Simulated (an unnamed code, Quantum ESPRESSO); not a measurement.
# Thickness dependence of 1T-PtSe2, part 2 of 7

What does each added layer of 1T-PtSe2 bring in screening, and what does it do to the gap?

Quantum ESPRESSO 7.5; plane-wave DFT, RPBE, GBRV ultrasoft pseudopotentials made under PBE; geometry by the unnamed code with PAW datasets.

So far: The structure; Geometry from the unnamed code, 1 layer.

**3. Ground state, 1 layer: no field**

The zero-field run is the reference. tefield and dipfield are on already, so that all runs share k-points and boundary.

Level of this step: plane-wave DFT, RPBE, GBRV ultrasoft pseudopotentials made under PBE (Quantum ESPRESSO 7.5). input_dft overrides the functional of the files.

The input, n1.f0.in:

```
&control
  prefix = 'n1.f0'
  outdir = './out'
  pseudo_dir = './pseudo'
  calculation = 'scf'
  tprnfor = .true.
  tefield = .true.
  dipfield = .true.
/
&system
  ibrav = 0
  nat = 3
  ntyp = 2
  ecutwfc = 40
  ecutrho = 200
  input_dft = 'rpbe'
  occupations = 'smearing'
  smearing = 'fd'
  degauss = 0.004
  edir = 3
  emaxpos = 0.97
  eopreg = 0.04
  eamp = 0.0
  nbnd = 18
/
&electrons
  conv_thr = 1e-09
  mixing_beta = 0.4
  electron_maxstep = 120
  mixing_mode = 'plain'
/
ATOMIC_SPECIES
  Se  78.9710  se_pbe_v1.uspp.F.UPF
  Pt  195.0840  pt_pbe_v1.4.uspp.F.UPF
CELL_PARAMETERS angstrom
  3.74882808473110 -0.00000000000000 0.00000000000000
  -1.87441404236555 3.24658035579769 0.00000000000000
  0.00000000000000 0.00000000000000 19.26771779550000
ATOMIC_POSITIONS crystal
  Se  0.666666666667 0.333333333333 0.432157906571
  Pt  0.000000000000 0.000000000000 0.500000014510
  Se  0.333333333333 0.666666666667 0.567842078919
K_POINTS automatic
  12 12 1 0 0 0
```

Run with:

```
> OMP_NUM_THREADS=1 mpirun -n 8 pw.x -nk 8 -in n1.f0.in > n1.f0.out
```

Output:

```text
Program PWSCF v.7.5 starts
[citation notice left out]

     Parallel version (MPI & OpenMP), running on       8 processor cores
     Number of MPI processes:                 8
     Threads/MPI process:                     1

     MPI processes distributed on     1 nodes
[...]
Current dimensions of program PWSCF are:
     Max number of different atomic species (ntypx) = 10
     Max number of k-points (npk) =  40000
     Max angular momentum in pseudopotentials (lmaxx) =  4
     Presently no symmetry can be used with electric field

     IMPORTANT: XC functional enforced from input :
     Exchange-correlation= RPBE
                           (   1   4  44   4   0   0   0)
     Any further DFT definition will be discarded
     Please, verify this is what you really want

     K-points division:     npool     =       8
     Subspace diagonalization in iterative solution of the eigenvalue problem:
     a serial algorithm will be used

     G-vector sticks info
     --------------------
     sticks:   dense  smooth     PW     G-vecs:    dense   smooth      PW
     Sum         685     559    187                75463    54177   10001

     Using Slab Decomposition

     bravais-lattice index     =            0
     lattice parameter (alat)  =       7.0843  a.u.
     unit-cell volume          =    1582.5176 (a.u.)^3
     number of atoms/cell      =            3
     number of atomic types    =            2
     number of electrons       =        28.00
     number of Kohn-Sham states=           18
     kinetic-energy cutoff     =      40.0000  Ry
     charge density cutoff     =     200.0000  Ry
     scf convergence threshold =      1.0E-09
     mixing beta               =       0.4000
     number of iterations used =            8  plain     mixing
     Exchange-correlation= RPBE
                           (   1   4  44   4   0   0   0)

     celldm(1)=   7.084258  celldm(2)=   0.000000  celldm(3)=   0.000000
     celldm(4)=   0.000000  celldm(5)=   0.000000  celldm(6)=   0.000000

     crystal axes: (cart. coord. in units of alat)
               a(1) = (   1.000000  -0.000000   0.000000 )
               a(2) = (  -0.500000   0.866025   0.000000 )
               a(3) = (   0.000000   0.000000   5.139664 )

     reciprocal axes: (cart. coord. in units 2 pi/alat)
               b(1) = (  1.000000  0.577350 -0.000000 )
               b(2) = (  0.000000  1.154701 -0.000000 )
               b(3) = ( -0.000000 -0.000000  0.194565 )

     PseudoPot. # 1 for Se read from file:
     ./pseudo/se_pbe_v1.uspp.F.UPF
     Pseudo is Ultrasoft + core correction, Zval =  6.0
     Generated by new atomic code, or converted to UPF format
     Using radial grid of  877 points,  6 beta functions with:
                l(1) =   0
                l(2) =   0
                l(3) =   1
                l(4) =   1
                l(5) =   2
                l(6) =   2
     Q(r) pseudized with  8 coefficients,  rinner =    1.300   1.300   1.300
                                                       1.300   1.300

     PseudoPot. # 2 for Pt read from file:
     ./pseudo/pt_pbe_v1.4.uspp.F.UPF
     Pseudo is Ultrasoft + core correction, Zval = 16.0
     Generated by new atomic code, or converted to UPF format
     Using radial grid of  985 points,  6 beta functions with:
                l(1) =   0
                l(2) =   0
                l(3) =   1
                l(4) =   1
                l(5) =   2
                l(6) =   2
     Q(r) pseudized with  8 coefficients,  rinner =    1.300   1.300   1.300
                                                       1.300   1.300

     atomic species   valence    mass     pseudopotential
     Se                6.00    78.97100     Se( 1.00)
     Pt               16.00   195.08400     Pt( 1.00)

     No symmetry found

   Cartesian axes

     site n.     atom                  positions (alat units)
         1        Se     tau(   1) = (   0.5000000   0.2886751   2.2211466  )
         2        Pt     tau(   2) = (   0.0000000   0.0000000   2.5698322  )
         3        Se     tau(   3) = (  -0.0000000   0.5773503   2.9185176  )

     number of k points=    74  Fermi-Dirac smearing, width (Ry)=  0.0040
                       cart. coord. in units 2pi/alat
        k(    1) = (   0.0000000   0.0000000   0.0000000), wk =   0.0138889
        k(    2) = (   0.0000000   0.0962250   0.0000000), wk =   0.0277778
        k(    3) = (   0.0000000   0.1924501   0.0000000), wk =   0.0277778
        k(    4) = (   0.0000000   0.2886751   0.0000000), wk =   0.0277778
        k(    5) = (   0.0000000   0.3849002   0.0000000), wk =   0.0277778
        k(    6) = (   0.0000000   0.4811252   0.0000000), wk =   0.0277778
        k(    7) = (   0.0000000  -0.5773503   0.0000000), wk =   0.0138889
        k(    8) = (   0.0833333   0.0481125   0.0000000), wk =   0.0277778
        k(    9) = (   0.0833333   0.1443376   0.0000000), wk =   0.0277778
        k(   10) = (   0.0833333   0.2405626   0.0000000), wk =   0.0277778
[...]
k(   74) = (  -0.5000000  -0.8660254   0.0000000), wk =   0.0138889

     Dense  grid:    75463 G-vectors     FFT dimensions: (  32,  32, 180)

     Smooth grid:    54177 G-vectors     FFT dimensions: (  30,  30, 150)

     Initial potential from superposition of free atoms

     starting charge      27.4998, renormalised to      28.0000

     negative rho (up, down):  1.816E-01 0.000E+00

     Adding external electric field

     Computed dipole along edir(3) :
        Dipole               -0.0000 Ry au,         -0.0000 Debye
        Dipole field         -0.0000 Ry au,

        Potential amp.        0.0000 Ry
        Total length         34.9543 bohr

     Starting wfcs are   20 randomized atomic wfcs

     Self-consistent Calculation

     iteration #  1     ecut=    40.00 Ry     beta= 0.40
     Davidson diagonalization with overlap
     ethr =  1.00E-02,  avg # of iterations =  5.0

     negative rho (up, down):  1.712E-01 0.000E+00

     Adding external electric field

     Computed dipole along edir(3) :
        Dipole               -0.0003 Ry au,         -0.0009 Debye
        Dipole field         -0.0000 Ry au,

        Potential amp.        0.0002 Ry
        Total length         34.9543 bohr

     total energy              =    -297.44153061 Ry
     estimated scf accuracy    <       1.97280215 Ry

     iteration #  2     ecut=    40.00 Ry     beta= 0.40
[...]
negative rho (up, down):  1.733E-01 0.000E+00

[...]
Dipole                0.0006 Ry au,          0.0014 Debye
[...]
total energy              =    -297.98766163 Ry
     estimated scf accuracy    <       1.45454348 Ry

     iteration #  3     ecut=    40.00 Ry     beta= 0.40
[...]
negative rho (up, down):  1.719E-01 0.000E+00

[...]
Dipole               -0.0033 Ry au,         -0.0085 Debye
[...]
total energy              =    -298.17764189 Ry
     estimated scf accuracy    <       0.01970424 Ry

     iteration #  4     ecut=    40.00 Ry     beta= 0.40
[...]
negative rho (up, down):  1.714E-01 0.000E+00

[...]
Dipole                0.0215 Ry au,          0.0547 Debye
[...]
total energy              =    -298.18117107 Ry
     estimated scf accuracy    <       0.00599654 Ry

     iteration #  5     ecut=    40.00 Ry     beta= 0.40
[...]
negative rho (up, down):  1.715E-01 0.000E+00

[...]
Dipole               -0.0074 Ry au,         -0.0188 Debye
[...]
total energy              =    -298.18209978 Ry
     estimated scf accuracy    <       0.00366344 Ry

     iteration #  6     ecut=    40.00 Ry     beta= 0.40
[...]
negative rho (up, down):  1.716E-01 0.000E+00

[...]
Dipole               -0.0001 Ry au,         -0.0004 Debye
[...]
total energy              =    -298.18212951 Ry
     estimated scf accuracy    <       0.00100405 Ry

     iteration #  7     ecut=    40.00 Ry     beta= 0.40
[...]
negative rho (up, down):  1.716E-01 0.000E+00

[...]
Dipole                0.0002 Ry au,          0.0004 Debye
[...]
total energy              =    -298.18233692 Ry
     estimated scf accuracy    <       0.00021962 Ry

     iteration #  8     ecut=    40.00 Ry     beta= 0.40
[...]
negative rho (up, down):  1.717E-01 0.000E+00

[...]
Dipole                0.0000 Ry au,          0.0000 Debye
[...]
total energy              =    -298.18236788 Ry
     estimated scf accuracy    <       0.00000566 Ry

     iteration #  9     ecut=    40.00 Ry     beta= 0.40
[...]
negative rho (up, down):  1.717E-01 0.000E+00

[...]
Dipole               -0.0000 Ry au,         -0.0000 Debye
[...]
total energy              =    -298.18238510 Ry
     estimated scf accuracy    <       0.00000066 Ry

     iteration # 10     ecut=    40.00 Ry     beta= 0.40
[...]
negative rho (up, down):  1.717E-01 0.000E+00

[...]
Dipole               -0.0000 Ry au,         -0.0000 Debye
[...]
total energy              =    -298.18238514 Ry
     estimated scf accuracy    <       0.00000012 Ry

     iteration # 11     ecut=    40.00 Ry     beta= 0.40
[...]
negative rho (up, down):  1.717E-01 0.000E+00

[...]
Dipole                0.0000 Ry au,          0.0000 Debye
[...]
total energy              =    -298.18238518 Ry
     estimated scf accuracy    <          4.8E-09 Ry

     iteration # 12     ecut=    40.00 Ry     beta= 0.40
[...]
negative rho (up, down):  1.717E-01 0.000E+00

[...]
Dipole               -0.0000 Ry au,         -0.0000 Debye
[...]
End of self-consistent calculation

          k = 0.0000 0.0000 0.0000 (  6715 PWs)   bands (ev):

   -54.2643 -54.2643 -54.1917 -15.4357 -13.6603  -6.5500  -6.5500  -6.5006
    -4.3164  -4.3164  -2.7307  -2.0796  -1.5601  -1.5601   1.3990   1.3990
     2.9053   3.5495

          k = 0.0000 0.0962 0.0000 (  6749 PWs)   bands (ev):

   -54.2650 -54.2644 -54.1916 -15.3632 -13.6669  -6.5584  -6.5052  -6.4293
    -4.4182  -4.3712  -2.9844  -1.9548  -1.5919  -1.5580   0.9317   1.2906
     3.1258   3.6541

          k = 0.0000 0.1925 0.0000 (  6751 PWs)   bands (ev):

   -54.2669 -54.2649 -54.1913 -15.1550 -13.6861  -6.5608  -6.3854  -6.2315
    -4.7886  -4.4845  -3.4389  -1.7358  -1.6856  -1.6317   0.1390   1.0952
     3.5926   3.9289

          k = 0.0000 0.2887 0.0000 (  6756 PWs)   bands (ev):

   -54.2696 -54.2656 -54.1910 -14.8416 -13.7162  -6.5462  -6.2382  -6.0237
    -5.3173  -4.5415  -3.6963  -2.1140  -1.9104  -1.7307  -0.1181   1.0094
     3.9564   4.2056

          k = 0.0000 0.3849 0.0000 (  6758 PWs)   bands (ev):

   -54.2722 -54.2662 -54.1906 -14.4812 -13.7543  -6.7996  -6.1321  -6.0014
    -5.2722  -4.4285  -3.7609  -2.8634  -2.3882  -2.0666   0.2573   1.0540
     3.5107   4.8149

          k = 0.0000 0.4811 0.0000 (  6768 PWs)   bands (ev):

   -54.2741 -54.2667 -54.1903 -14.1642 -13.8001  -7.2893  -6.0938  -5.7078
    -5.0718  -4.1156  -3.6539  -3.5333  -2.9479  -2.5369   0.6744   1.1313
     3.2815   4.9157

[...]
the Fermi energy is    -0.8009 ev

!    total energy              =    -298.18238518 Ry
     estimated scf accuracy    <          2.2E-10 Ry
     smearing contrib. (-TS)   =      -0.00000004 Ry
     internal energy E=F+TS    =    -298.18238514 Ry

     The total energy is F=E-TS. E is the sum of the following terms:
     one-electron contribution =    -988.52182199 Ry
     hartree contribution      =     497.73843007 Ry
     xc contribution           =    -116.42986134 Ry
     ewald contribution        =     309.03086812 Ry
     electric field correction =       0.00000000 Ry

     convergence has been achieved in  12 iterations

     negative rho (up, down):  1.717E-01 0.000E+00

     Forces acting on atoms (cartesian axes, Ry/au):

     atom    1 type  1   force =    -0.00000000    0.00000001   -0.00704615
     atom    2 type  2   force =     0.00000004   -0.00000001   -0.00000023
     atom    3 type  1   force =    -0.00000004   -0.00000000    0.00704638

     Total force =     0.009965     Total SCF correction =     0.000026

[...]
=------------------------------------------------------------------------------=
   JOB DONE.
=------------------------------------------------------------------------------=
[...]
```

Numbers from this step:

| Item | Value |
| --- | --- |
| free energy | -4056.9780 eV |
| Fermi energy | -0.8009 eV |
| dipole along the normal | 0 e·Å |
| valence top, on the run's zero | -1.558 eV |
| conduction bottom, on the run's zero | -0.1181 eV |
| gap by band count | 1.440 eV |

The run needed 12 iterations to bring the estimated error under 1e-09 Ry; the largest force on any atom, held or free, is 0.18 eV/Å.

**4. Electrostatic potential, 1 layer**

The vacuum level is read from the electrostatic potential (plot_num = 11), averaged over planes.

The input, n1.f0.pot.in:

```
&inputpp
  prefix = 'n1.f0'
  outdir = './out'
  filplot = 'n1.f0.pot.dat'
  plot_num = 11
/
```

Run with:

```
> OMP_NUM_THREADS=1 mpirun -n 8 pp.x -in n1.f0.pot.in > n1.f0.pot.out
```

Output:

```text
[banner, memory and clock lines left out]
Program POST-PROC v.7.5 starts

          URL

     ./out/n1.f0.save/

     IMPORTANT: XC functional enforced from input :
     Exchange-correlation= RPBE
                           (   1   4  44   4   0   0   0)
     Any further DFT definition will be discarded
     Please, verify this is what you really want

     negative rho (up, down):  1.717E-01 0.000E+00

     Adding external electric field

     Computed dipole along edir(3) :
        Dipole               -0.0000 Ry au,         -0.0000 Debye
        Dipole field         -0.0000 Ry au,

        Potential amp.        0.0000 Ry
        Total length         34.9543 bohr

     Calling punch_plot, plot_num =  11

     Adding external electric field

     Computed dipole along edir(3) :
        Dipole               -0.0000 Ry au,         -0.0000 Debye
        Dipole field         -0.0000 Ry au,

        Potential amp.        0.0000 Ry
        Total length         34.9543 bohr

     Writing data to file  n1.f0.pot.dat
     Message from routine chdens:
     namelist plot not found or invalid, exiting

Note: The following floating-point exceptions are signalling: IEEE_UNDERFLOW_FLAG
Note: The following floating-point exceptions are signalling: IEEE_UNDERFLOW_FLAG
Note: The following floating-point exceptions are signalling: IEEE_UNDERFLOW_FLAG
Note: The following floating-point exceptions are signalling: IEEE_UNDERFLOW_FLAG
Note: The following floating-point exceptions are signalling: IEEE_UNDERFLOW_FLAG
Note: The following floating-point exceptions are signalling: IEEE_UNDERFLOW_FLAG
```

Numbers from this step:

| Quantity | Value |
| --- | --- |
| slope of the potential above | 5.72e-5 eV/Å |
| upper vacuum line continued to the top atoms, over the valence top | 5.654 eV |
| slope of the potential below | -4.13e-5 eV/Å |
| lower vacuum line continued to the bottom atoms, over the valence top | 5.654 eV |
| vacuum level at the upper face over the valence top of the mesh | 5.654 eV |
| vacuum level at the lower face over the valence top of the mesh | 5.654 eV |

Electrostatic potential energy of an electron, with the sawtooth; zero at the highest filled level of the SCF mesh. Potential energy, planar mean against z:

z (Å), potential energy, planar mean (eV) and a bar from the least value:
```
      0.0        5.7 ##############################
      0.5        5.7 ##############################
      1.0        5.7 ##############################
      1.5        5.7 ##############################
      2.0        5.7 ##############################
      2.5        5.7 ##############################
      3.0        5.7 ##############################
      3.5        5.7 ##############################
      4.0        5.7 ##############################
      4.5        5.7 ##############################
      5.0        5.7 ##############################
      5.5        5.6 ##############################
      6.0        5.6 ##############################
      6.5        5.4 ##############################
      7.0        4.8 #############################
      7.5        1.9 ########################
      8.0       -7.6 ########
      8.5      -11.2 ##
      9.0       -7.8 ########
      9.5      -12.4 
     10.0      -10.6 ###
     10.5       -8.4 #######
     11.0      -11.4 ##
     11.5       -2.5 ################
     12.0        3.7 ###########################
     12.5        5.2 #############################
     13.0        5.5 ##############################
     13.5        5.6 ##############################
     14.0        5.6 ##############################
     14.5        5.7 ##############################
     15.0        5.7 ##############################
     15.5        5.7 ##############################
     16.0        5.7 ##############################
     16.5        5.7 ##############################
     17.0        5.7 ##############################
     17.5        5.7 ##############################
     18.0        5.7 ##############################
     18.5        5.7 ##############################
     19.0        5.7 ##############################
```

**5. Self-consistent run, 1 layer: field 0.1 V/Å**

eamp is the field in Hartree atomic units (1 a.u. = 51.42 V/Å). With dipfield on, it is the field in the vacuum beside an isolated sheet. The run starts from the density of the one before.

n1.f1.in is the input of step 3 with these lines changed:

```diff
@@ -1,3 +1,3 @@
 &control
-  prefix = 'n1.f0'
+  prefix = 'n1.f1'
   outdir = './out'
@@ -22,3 +22,3 @@
   eopreg = 0.04
-  eamp = 0.0
+  eamp = 0.00194469
   nbnd = 18
@@ -30,2 +30,3 @@
   mixing_mode = 'plain'
+  startingpot = 'file'
 /
```

Run with:

```
> cp -r out/n1.f0.save out/n1.f1.save
> OMP_NUM_THREADS=1 mpirun -n 8 pw.x -nk 8 -in n1.f1.in > n1.f1.out
```

Output:

```text
[banner, memory and clock lines left out]
Program PWSCF v.7.5 starts
[...]
number of electrons       =        28.00
     number of Kohn-Sham states=           18
     kinetic-energy cutoff     =      40.0000  Ry
     charge density cutoff     =     200.0000  Ry
[...]
number of k points=    74  Fermi-Dirac smearing, width (Ry)=  0.0040
[...]
Dense  grid:    75463 G-vectors     FFT dimensions: (  32,  32, 180)
[...]
The initial density is read from file :
[...]
negative rho (up, down):  1.717E-01 0.000E+00
[...]
Starting wfcs are   20 randomized atomic wfcs
[...]
negative rho (up, down):  1.718E-01 0.000E+00
[...]
estimated scf accuracy    <       0.01285195 Ry
[...]
negative rho (up, down):  1.718E-01 0.000E+00
[...]
estimated scf accuracy    <       0.18830254 Ry
[...]
negative rho (up, down):  1.717E-01 0.000E+00
[...]
estimated scf accuracy    <       0.00005536 Ry
[...]
negative rho (up, down):  1.717E-01 0.000E+00
[...]
estimated scf accuracy    <       0.00000407 Ry
[...]
negative rho (up, down):  1.717E-01 0.000E+00
[...]
estimated scf accuracy    <       0.00000034 Ry
[...]
negative rho (up, down):  1.717E-01 0.000E+00
[...]
estimated scf accuracy    <       0.00000007 Ry
[...]
negative rho (up, down):  1.717E-01 0.000E+00
[...]
estimated scf accuracy    <          8.1E-09 Ry
[...]
negative rho (up, down):  1.717E-01 0.000E+00
[...]
Computed dipole along edir(3) :
        Dipole                0.0620 Ry au,          0.1577 Debye
        Dipole field          0.0005 Ry au,
        E field amplitude [Ha a.u.]:  1.9447E-03
        Potential amp.        0.1015 Ry
        Total length         34.9543 bohr
[...]
the Fermi energy is    -0.7872 ev
!    total energy              =    -298.18250578 Ry
     estimated scf accuracy    <          8.1E-10 Ry
     smearing contrib. (-TS)   =      -0.00000004 Ry
     internal energy E=F+TS    =    -298.18250574 Ry
[...]
one-electron contribution =    -988.52037027 Ry
     hartree contribution      =     497.73702093 Ry
     xc contribution           =    -116.42981379 Ry
     ewald contribution        =     309.03086812 Ry
     electric field correction =      -0.00021071 Ry
     convergence has been achieved in   8 iterations
     negative rho (up, down):  1.717E-01 0.000E+00
[...]
Total force =     0.009985     Total SCF correction =     0.000055
[...]
```

Numbers from this step:

```
free energy                          : -4056.9797 eV
Fermi energy                         : -0.7872 eV
dipole along the normal              : 0.03283 e·Å
valence top, on the run's zero       : -1.544 eV
conduction bottom, on the run's zero : -0.1044 eV
```

[end of part 2 of 7]

[Logs are printed without paths, hosts, clocks, repeated set-up lines and the standing remarks that a program may print on its own settings, such as how far it seeks lower states.]

[Hosts, paths, dates, database ids (printed as entryN), source tags and the programs' standing remarks are cut or masked in the printed files.]

[Maps of the electrostatic potential energy from the unnamed code leave out the sawtooth potential of an applied field or a dipole correction, so their vacuum need not be flat; planar profiles and work functions include it.]
